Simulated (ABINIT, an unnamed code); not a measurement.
# Electronic permittivity along the stacking axis of layered 1T-GeBr₂ from the polarisability of a single sheet

A gate insulator is judged by the capacitance it gives, expressed as the thickness of SiO₂ that would give the same. For a film of a few atomic sheets this needs a permittivity, which a single sheet, having no thickness of its own, does not possess. What it has is a polarisability. The question is what permittivity along the stacking axis follows for 1T-GeBr₂ once the spacing of the sheets is known, and what equivalent oxide thickness five sheets have. The first attempt below contains an error, which is found and corrected further on.

This layered form is not the usual structure of GeBr₂. It serves here as a test of the rule, and the film is a notional one.

## From one sheet to a stack

The starting point is $D=\varepsilon_0E+P$. Without free charge, $D$ along the stacking axis is the same in the sheets and in the gaps. An isolated sheet in vacuum with this $D$ would feel the applied field $F_0=D/\varepsilon_0$.

Three approximations enter:

- The response is linear and the atoms are held, so only the electrons answer.
- Each sheet in the stack has the polarisability of the free sheet, with dipole $\alpha_aF_0$ per cell of area $A_a$.
- Each sheet is treated as uniformly polarised. Such a sheet makes no field outside itself, so its neighbours feel nothing beyond $D$.

With spacing $d$ the mean polarisation is

$$P=\frac{\alpha_aF_0}{A_ad}=\varepsilon_0F_0\,\frac{\ell}{d},\qquad \ell=\frac{\alpha_a}{\varepsilon_0A_a}.$$

The length $\ell$ is called the screening length. The permittivity is one plus the polarisation divided by $\varepsilon_0$ times the field. The sheets respond to $F_0$, so

$$\varepsilon_{zz}=1+\frac{P}{\varepsilon_0F_0}=1+\frac{\ell}{d}.$$

| quantity | symbol | value | unit | origin |
| --- | --- | --- | --- | --- |
| dipole of a cell per unit field along the normal, free 1T-GeBr₂ monolayer, atoms held, small fields | $\alpha_a$ | 0.3762 | e Å²/V | computed [1] |
| area of its cell | $A_a$ | 13.87 | Å² | computed [1] |
| volume of the crystal's cell | $V$ | 81.07 | Å³ | computed [2] |
| its in-plane lattice constant | $a$ | 3.916 | Å | computed [2] |
| sheets in that cell | $n$ | 1 | – | from the cell |
| sheets in the film | $N$ | 5 | – | chosen condition |
| relative permittivity of SiO₂ in the definition of the equivalent oxide thickness | $\varepsilon_{ox}$ | 3.9 | – | convention |
| computed permittivity along the axis | $\varepsilon_{zz}^{ref}$ | 5.153 | – | computed [2] |

[1] Computed: unnamed code, plane-wave DFT, PBE-D3(BJ), unnamed-code PAW; response to a field along the normal, atoms held.

[2] Computed: ABINIT 10.8.3, DFT LDA, scalar-relativistic, plane waves, HGH norm-conserving pseudopotentials.

Constants: $\varepsilon_0$ = 8.8542×10⁻¹² F/m; $e$ = 1.6022×10⁻¹⁹ C.

## First attempt

In units suited to the polarisability, the vacuum permittivity is

$$\tilde\varepsilon_0=\frac{8.8542\times10^{-12}}{1.6022\times10^{-19}}\times10^{-10}=0.005526\ \frac{e}{\text{V Å}},$$

where the factor $10^{-10}$ turns "per metre" into "per ångström". The screening length is

$$\ell=\frac{0.3762}{0.005526\times13.87}=4.908\ \text{Å}.$$

The crystal's cell is hexagonal and holds one sheet, so the spacing is its volume divided by its base:

$$d=\frac{V}{n\,a^2\sqrt3/2}=\frac{81.07}{3.916^2\times\sqrt3/2}=6.104\ \text{Å}.$$

The base itself is $81.07/6.104=13.28$ Å², about 4 % smaller than the cell of the free sheet. This difference matters when the result is judged.

The screened share of the spacing and the permittivity follow:

$$\frac{\ell}{d}=\frac{4.908}{6.104}=0.8041,\qquad \varepsilon_{zz}=1+0.8041=1.80.$$

## A limiting case that fails

Replace each sheet by a perfectly conducting plate of thickness $t$. The field inside vanishes, so the polarisation there is $\varepsilon_0F_0$, the dipole per area is $\varepsilon_0F_0t$, and $\ell=t$. As the plates come to fill the stack, $\ell/d$ approaches one. The mean field then goes to zero and the permittivity must grow without limit, yet the formula gives two. It could never give more for any such stack, however well the plates conduct.

The fault lies in the last step of the derivation. The field in the definition of the permittivity is the mean field $E$ in the stack, whereas $F_0$ is only another name for the displacement. Across the sheets $D$ is common and $E$ is not. The mean field is

$$E=\frac{D-P}{\varepsilon_0}=F_0\left(1-\frac{\ell}{d}\right),$$

and therefore

$$\varepsilon_{zz}=\frac{D}{\varepsilon_0E}=\frac{1}{1-\ell/d}.$$

This diverges for the conducting plates, as it should. The form $1+\ell/d$ belongs to fields along the sheets, where $E$ is common, with $\ell$ taken from the in-plane polarisability.

## Corrected values

The screening length and the spacing stand. The permittivity becomes

$$\varepsilon_{zz}=\frac{1}{1-0.8041}=5.10.$$

Differentiating at fixed $d$ shows how an error in $\ell$ grows:

$$\frac{\partial\ln\varepsilon_{zz}}{\partial\ln\ell}=\varepsilon_{zz}-1=5.10-1=4.1.$$

For the film, equal capacitance per area requires $\varepsilon_{zz}/(Nd)=\varepsilon_{ox}/\text{EOT}$, so

$$\text{EOT}=\varepsilon_{ox}N(d-\ell)=3.9\times5\times(6.104-4.908)\ \text{Å}=2.33\ \text{nm}.$$

This counts half a gap at each face as part of the film.

The rule can also be run backwards. The permittivity computed for the bulk crystal implies the screening length

$$\ell_{bulk}=d\left(1-\frac{1}{\varepsilon_{zz}^{ref}}\right)=6.104\left(1-\frac{1}{5.153}\right)=4.919\ \text{Å}.$$

| quantity | this estimate | held against | unit | estimate less reference |
| --- | --- | --- | --- | --- |
| permittivity along the stacking axis; reference: response of the bulk crystal with local fields | 5.10 | 5.15 (a) | – | −0.050 (−1.0 %) |
| screening length; reference: implied by the crystal | 4.908 | 4.919 (a) | Å | −0.011 (−0.2 %) |

(a) Full calculation, as in [2].

## What the agreement says about GeBr₂

The reference is a density-functional calculation of the bulk response in the LDA, with local fields, and not a measurement. The two lines of the comparison are one test seen twice: the small difference in $\ell$ reappears about four times larger in $\varepsilon_{zz}$.

The agreement is closer than the inputs can guarantee. The free monolayer was computed with PBE-D3 and has the larger cell. If its dipole per cell stayed the same when it was squeezed to the crystal's area, $\ell$ would rise by about 4 % and $\varepsilon_{zz}$ by roughly a fifth. If the dipole shrank in proportion to the area, nothing would change. The data do not decide between these cases, so some cancellation between the functionals may be hidden in the hit.

What the test supports is that stacking alters the screening length of a sheet by no more than a few per cent. Electrostatics gives a reason. A real sheet is not uniform, but in charge-free space a lateral ripple of period $\lambda$ obeys Laplace's equation only if it decays as $\exp(-2\pi z/\lambda)$, that is, within about a sixth of its period. The ripples here have periods no longer than the lattice constant, so little of them reaches across the gap.

The permittivity is thus governed by the small unscreened remainder, $d-\ell=1.196$ Å per sheet. An error in the LDA spacing enters estimate and reference alike, so the comparison cannot reveal it, but it does affect the film: 0.1 Å in $d$ at fixed $\ell$ shifts the equivalent oxide thickness by about 0.2 nm.

From the electrons alone, the permittivity along the stacking axis is therefore 5.10, and five sheets have an equivalent oxide thickness of 2.33 nm. At low frequency the ions of this polar compound also respond, which raises the permittivity and makes the equivalent oxide thickness smaller.

Wall times in the study that this comes from, which may hold more runs than are used here (GeBr2, 3 atoms), on shared hosts:

| program | run | level | k-mesh | cutoff | hardware | runs | wall time |
| --- | --- | --- | --- | --- | --- | --- | --- |
| unnamed code | SCF, bands and DOS | PBE-D3(BJ) | 18×18×1 | 420 eV | 2 threads of Arm Neoverse V2 | 1 | 14 s |
| unnamed code | SCF, bands and DOS | PBE-D3(BJ) | 18×18×1 | 420 eV | 4 threads of AMD EPYC 9R14 (Zen 4) | 2 | 8 to 8.4 s each |
| unnamed code | SCF and bands | PBE-D3(BJ) | 18×18×1 | 420 eV | 4 threads of AMD EPYC 9R14 (Zen 4) | 3 | 4.9 to 5.2 s each |

Each time is that of one step. Some steps read the files of earlier runs, which need not all be listed here.
